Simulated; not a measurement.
# N_i (6-fold void) in AlN (F-43m): charge-transition levels and formation energies

Wanted: the transition levels of a self-interstitial in AlN (F-43m), from a cell of 54 host atoms with 1 N put in.

Main program and level: unnamed code; place-levels on r2SCAN runs: charge-transition levels and formation energies with image-charge correction and potential alignment at the atomic sites; PAW set soft_1.

**1. The structure**

The cell holds 55 atoms: 27 Al and 28 N. Its edges and angles: a = 9.269 Å, b = 9.269 Å, c = 9.269 Å, α = 60.0°, β = 60.0°, γ = 60.0°. It derives from AlN (space group F-43m). Nearest the centre at fractional (0.875, 0.208, 0.208): N55 at 0.00 Å, N2 at 1.81 Å, Al3 at 1.81 Å, Al7 at 1.81 Å, N44 at 1.81 Å, N40 at 1.81 Å, Al45 at 1.81 Å, N38 at 2.84 Å.

As a file:

```xyz
55
Lattice="0.0000 6.5542 6.5542 6.5542 0.0000 6.5542 6.5542 6.5542 0.0000" Properties=species:S:1:pos:R:3 pbc="T T T"
Al    0.0000    0.0000    0.0000
N     1.0924    1.0924    1.0924
Al    2.1847    2.1847    0.0000
N     3.2771    3.2771    1.0924
Al    4.3695    4.3695    0.0000
N     5.4618    5.4618    1.0924
Al    2.1847    0.0000    2.1847
N     3.2771    1.0924    3.2771
Al    4.3695    2.1847    2.1847
N     5.4618    3.2771    3.2771
Al    6.5542    4.3695    2.1847
N     7.6466    5.4618    3.2771
Al    4.3695    0.0000    4.3695
N     5.4618    1.0924    5.4618
Al    6.5542    2.1847    4.3695
N     7.6466    3.2771    5.4618
Al    8.7389    4.3695    4.3695
N     9.8313    5.4618    5.4618
Al    0.0000    2.1847    2.1847
N     1.0924    3.2771    3.2771
Al    2.1847    4.3695    2.1847
N     3.2771    5.4618    3.2771
Al    4.3695    6.5542    2.1847
N     5.4618    7.6466    3.2771
Al    2.1847    2.1847    4.3695
N     3.2771    3.2771    5.4618
Al    4.3695    4.3695    4.3695
N     5.4618    5.4618    5.4618
Al    6.5542    6.5542    4.3695
N     7.6466    7.6466    5.4618
Al    4.3695    2.1847    6.5542
N     5.4618    3.2771    7.6466
Al    6.5542    4.3695    6.5542
N     7.6466    5.4618    7.6466
Al    8.7389    6.5542    6.5542
N     9.8313    7.6466    7.6466
Al    0.0000    4.3695    4.3695
N     1.0924    5.4618    5.4618
Al    2.1847    6.5542    4.3695
N     3.2771    7.6466    5.4618
Al    4.3695    8.7389    4.3695
N     5.4618    9.8313    5.4618
Al    2.1847    4.3695    6.5542
N     3.2771    5.4618    7.6466
Al    4.3695    6.5542    6.5542
N     5.4618    7.6466    7.6466
Al    6.5542    8.7389    6.5542
N     7.6466    9.8313    7.6466
Al    4.3695    4.3695    8.7389
N     5.4618    5.4618    9.8313
Al    6.5542    6.5542    8.7389
N     7.6466    7.6466    9.8313
Al    8.7389    8.7389    8.7389
N     9.8313    9.8313    9.8313
N     2.7309    7.1004    7.1004
```

Screening for the image-charge correction: ε∞ = 4.64, ε0 = 8.51, computed on the host (DFPT, PBEsol, on the r2SCAN cell), and a cell off the functional's own equilibrium shifts the ionic part.

The cell's shortest repeat is 9.3 Å.

**2. What was run first**

Levels follow from differences of total energies between charge states, each relaxed by itself.

Random displacements of about 0.05 Å break the site symmetry at the start, so that the relaxation can reach a distorted minimum if there is one. Forces are taken at one point at (¼, ¼, ¼). The cell holds 3 electrons more than the neutral one, with a uniform background that keeps it neutral on the whole.

The sampling was tested on the host first: at the k-points planned (1x1x1 shifted 0.25 0.25 0.25) its energy lies 0.045 eV an atom from the dense-mesh value, so the final energies take a denser sampling.

One of the inputs; charge, spin and start change from state to state.

File qm3.relax/input.yaml:

```yaml
crystal:
  lattice:
    - [0.0, 6.55418986, 6.55418986]
    - [6.55418986, 0.0, 6.55418986]
    - [6.55418986, 6.55418986, 0.0]
  atoms:
    - { symbol: Al, position: [0.0, 0.0, 0.0] }
    - { symbol: "N", position: [0.08333333, 0.08333333, 0.08333333] }
    - { symbol: Al, position: [0.0, 0.0, 0.33333333] }
    - { symbol: "N", position: [0.08333333, 0.08333333, 0.41666667] }
    - { symbol: Al, position: [0.0, 0.0, 0.66666667] }
    - { symbol: "N", position: [0.08333333, 0.08333333, 0.75] }
    - { symbol: Al, position: [0.0, 0.33333333, 0.0] }
    - { symbol: "N", position: [0.08333333, 0.41666667, 0.08333333] }
    - { symbol: Al, position: [0.0, 0.33333333, 0.33333333] }
    - { symbol: "N", position: [0.08333333, 0.41666667, 0.41666667] }
    - { symbol: Al, position: [0.0, 0.33333333, 0.66666667] }
    - { symbol: "N", position: [0.08333333, 0.41666667, 0.75] }
    - { symbol: Al, position: [0.0, 0.66666667, 0.0] }
    - { symbol: "N", position: [0.08333333, 0.75, 0.08333333] }
    - { symbol: Al, position: [0.0, 0.66666667, 0.33333333] }
    - { symbol: "N", position: [0.08333333, 0.75, 0.41666667] }
    - { symbol: Al, position: [0.0, 0.66666667, 0.66666667] }
    - { symbol: "N", position: [0.08333333, 0.75, 0.75] }
    - { symbol: Al, position: [0.33333333, 0.0, 0.0] }
    - { symbol: "N", position: [0.41666667, 0.08333333, 0.08333333] }
    - { symbol: Al, position: [0.33333333, 0.0, 0.33333333] }
    - { symbol: "N", position: [0.41666667, 0.08333333, 0.41666667] }
    - { symbol: Al, position: [0.33333333, 0.0, 0.66666667] }
    - { symbol: "N", position: [0.41666667, 0.08333333, 0.75] }
    - { symbol: Al, position: [0.33333333, 0.33333333, 0.0] }
    - { symbol: "N", position: [0.41666667, 0.41666667, 0.08333333] }
    - { symbol: Al, position: [0.33333333, 0.33333333, 0.33333333] }
    - { symbol: "N", position: [0.41666667, 0.41666667, 0.41666667] }
    - { symbol: Al, position: [0.33333333, 0.33333333, 0.66666667] }
    - { symbol: "N", position: [0.41666667, 0.41666667, 0.75] }
    - { symbol: Al, position: [0.33333333, 0.66666667, 0.0] }
    - { symbol: "N", position: [0.41666667, 0.75, 0.08333333] }
    - { symbol: Al, position: [0.33333333, 0.66666667, 0.33333333] }
    - { symbol: "N", position: [0.41666667, 0.75, 0.41666667] }
    - { symbol: Al, position: [0.33333333, 0.66666667, 0.66666667] }
    - { symbol: "N", position: [0.41666667, 0.75, 0.75] }
    - { symbol: Al, position: [0.66666667, 0.0, 0.0] }
    - { symbol: "N", position: [0.75, 0.08333333, 0.08333333] }
    - { symbol: Al, position: [0.66666667, 0.0, 0.33333333] }
    - { symbol: "N", position: [0.75, 0.08333333, 0.41666667] }
    - { symbol: Al, position: [0.66666667, 0.0, 0.66666667] }
    - { symbol: "N", position: [0.75, 0.08333333, 0.75] }
    - { symbol: Al, position: [0.66666667, 0.33333333, 0.0] }
    - { symbol: "N", position: [0.75, 0.41666667, 0.08333333] }
    - { symbol: Al, position: [0.66666667, 0.33333333, 0.33333333] }
    - { symbol: "N", position: [0.75, 0.41666667, 0.41666667] }
    - { symbol: Al, position: [0.66666667, 0.33333333, 0.66666667] }
    - { symbol: "N", position: [0.75, 0.41666667, 0.75] }
    - { symbol: Al, position: [0.66666667, 0.66666667, 0.0] }
    - { symbol: "N", position: [0.75, 0.75, 0.08333333] }
    - { symbol: Al, position: [0.66666667, 0.66666667, 0.33333333] }
    - { symbol: "N", position: [0.75, 0.75, 0.41666667] }
    - { symbol: Al, position: [0.66666667, 0.66666667, 0.66666667] }
    - { symbol: "N", position: [0.75, 0.75, 0.75] }
    - { symbol: "N", position: [0.875, 0.208333, 0.208333] }
  host:
    repeats: [3, 3, 3]
    atoms:
      - { symbol: Al, position: [0.0, 0.0, 0.0] }
      - { symbol: "N", position: [0.25, 0.25, 0.25] }
total_charge: -3
basis:
  ecutwfc: 500
  xc_grid: 2
hamiltonian:
  xc: r2scan
  pseudopotentials: { kind: paw, paw: { folder: soft_1 } }
kpoints:
  mp_grid: { grid: [1, 1, 1], shift: [0.25, 0.25, 0.25] }
scf:
  occupations: { method: fixed }
  max_iter: 100
output:
  forces: true
  charged_corrections:
    epsilon: 4.64
    static_epsilon: 8.51
    defect_position: [0.875, 0.208333, 0.208333]
relax:
  f_tol: 0.02
  max_steps: 80
  random_displacement: { amplitude: 0.05, seed: 8675 }
checkpoint:
  write: "../qm3.relax.run"
  compress: false
  write_wavefunctions: true
  write_every: 100000
```

Launch:

```sh
$ dft run input.yaml --threads 4 --pin off --max-ram 7536MiB --backend cpu --events-out ev --progress --plain --runs-dir out
```

The relaxed structure is kept and the sampling changed to a 2×2×2 shifted mesh.

The run of this state that the levels use, under r2SCAN:

File qm3.point/input.yaml:

```yaml
crystal:
  checkpoint: "../qm3.relax.run"
  host: checkpoint
total_charge: -3
basis:
  ecutwfc: 500
  xc_grid: 2
hamiltonian:
  xc: r2scan
  pseudopotentials: { kind: paw, paw: { folder: soft_1 } }
kpoints:
  mp_grid: { grid: [2, 2, 2], shift: [0.5, 0.5, 0.5] }
scf:
  occupations: { method: fermi_dirac, width: 0.01 }
  max_iter: 100
output:
  forces: true
  eigenvalues: true
  charged_corrections:
    epsilon: 4.64
    static_epsilon: 8.51
    defect_position: [0.875, 0.208333, 0.208333]
  eigenstates: { localisation: true }
  populations: true
  band_densities: [{ bands: [v1, v1] }, { bands: [c1, c1] }]
  write_density: true
  write_potential: true
  volumetric_format: npy
  elf: true
checkpoint:
  read: "../qm3.relax.run"
  write: "../qm3.point.run"
  compress: false
  write_wavefunctions: false
  write_every: 100000
```

Relaxations under r2SCAN at one point at (¼, ¼, ¼); times on 4 threads of Intel Xeon Platinum 8259CL at 2.50GHz (Skylake/Cascade Lake), shared host:

```csv
charge,moment (μB),occupations,outcome,steps,largest displacement against the far atoms (Å),time
−3,0,fixed,converged,11,0.94,2.1 min
−3,2,fixed,converged,15,0.90,5.8 min
−2,1,fixed,converged,17,0.94,6.2 min
−1,0,fixed,converged,12,0.80,2 min
−1,2,fixed,converged,16,0.97,5.8 min
0,1,fixed,converged,15,1.11,5.2 min
+1,0,fixed,converged,18,1.12,3.1 min
+1,2,fixed,converged,12,1.24,4.1 min
```

Single points under r2SCAN at a 2×2×2 shifted mesh; times on 4 threads of Intel Xeon Platinum 8259CL at 2.50GHz (Skylake/Cascade Lake), shared host:

```csv
charge,moment (μB),occupations,outcome,time
−3,0,fermi-dirac,converged,50 s
−3,2,fermi-dirac,converged,1.9 min
−2,1,fermi-dirac,converged,2 min
−1,0,fermi-dirac,converged,60 s
−1,2,fermi-dirac,converged,2.2 min
0,1,fermi-dirac,converged,2 min
+1,0,fermi-dirac,converged,54 s
+1,2,fermi-dirac,converged,2.1 min
```

Distances (Å) from N55 to the nearest atoms after relaxation with r2SCAN:

```csv
charge,moment (μB),1.,2.,3.,4.,5.,6.
−3,0,Al 1.75,Al 1.75,Al 1.75,Al 1.76,N 2.41,N 2.41
−3,2,Al 1.79,Al 1.79,Al 1.81,Al 1.82,N 2.23,N 2.32
−2,1,Al 1.80,Al 1.81,Al 1.81,Al 1.81,N 2.25,N 2.27
−1,0,N 1.52,Al 1.74,Al 1.83,Al 2.18,Al 2.18,N 2.49
−1,2,Al 1.84,Al 1.86,Al 1.86,Al 1.87,N 2.26,N 2.26
0,1,N 1.36,Al 1.74,Al 1.88,Al 2.54,N 2.54,N 2.61
+1,0,N 1.27,Al 1.78,Al 1.94,N 2.53,N 2.54,Al 2.62
+1,2,N 1.27,Al 1.86,Al 1.86,Al 2.57,Al 2.63,N 2.72
```

(Continued in part 2 of 2.)

[Logs are printed without paths, hosts, clocks, repeated set-up lines and the standing remarks that a program may print on its own settings, such as how far it seeks lower states.]

[Hosts, paths, dates, database ids (printed as entryN), source tags and the programs' standing remarks are cut or masked in the printed files.]

[Where a table of states has a column of steps, it counts the stored structures, which are thinned; the runs took as many ionic steps or more.]

[A defect's name tells the site on which it was built; relaxed atoms can leave that site.]

[For some hosts the program warned that the k-mesh of the response run may be too coarse for force constants and the static dielectric constant; such warnings are not shown here.]
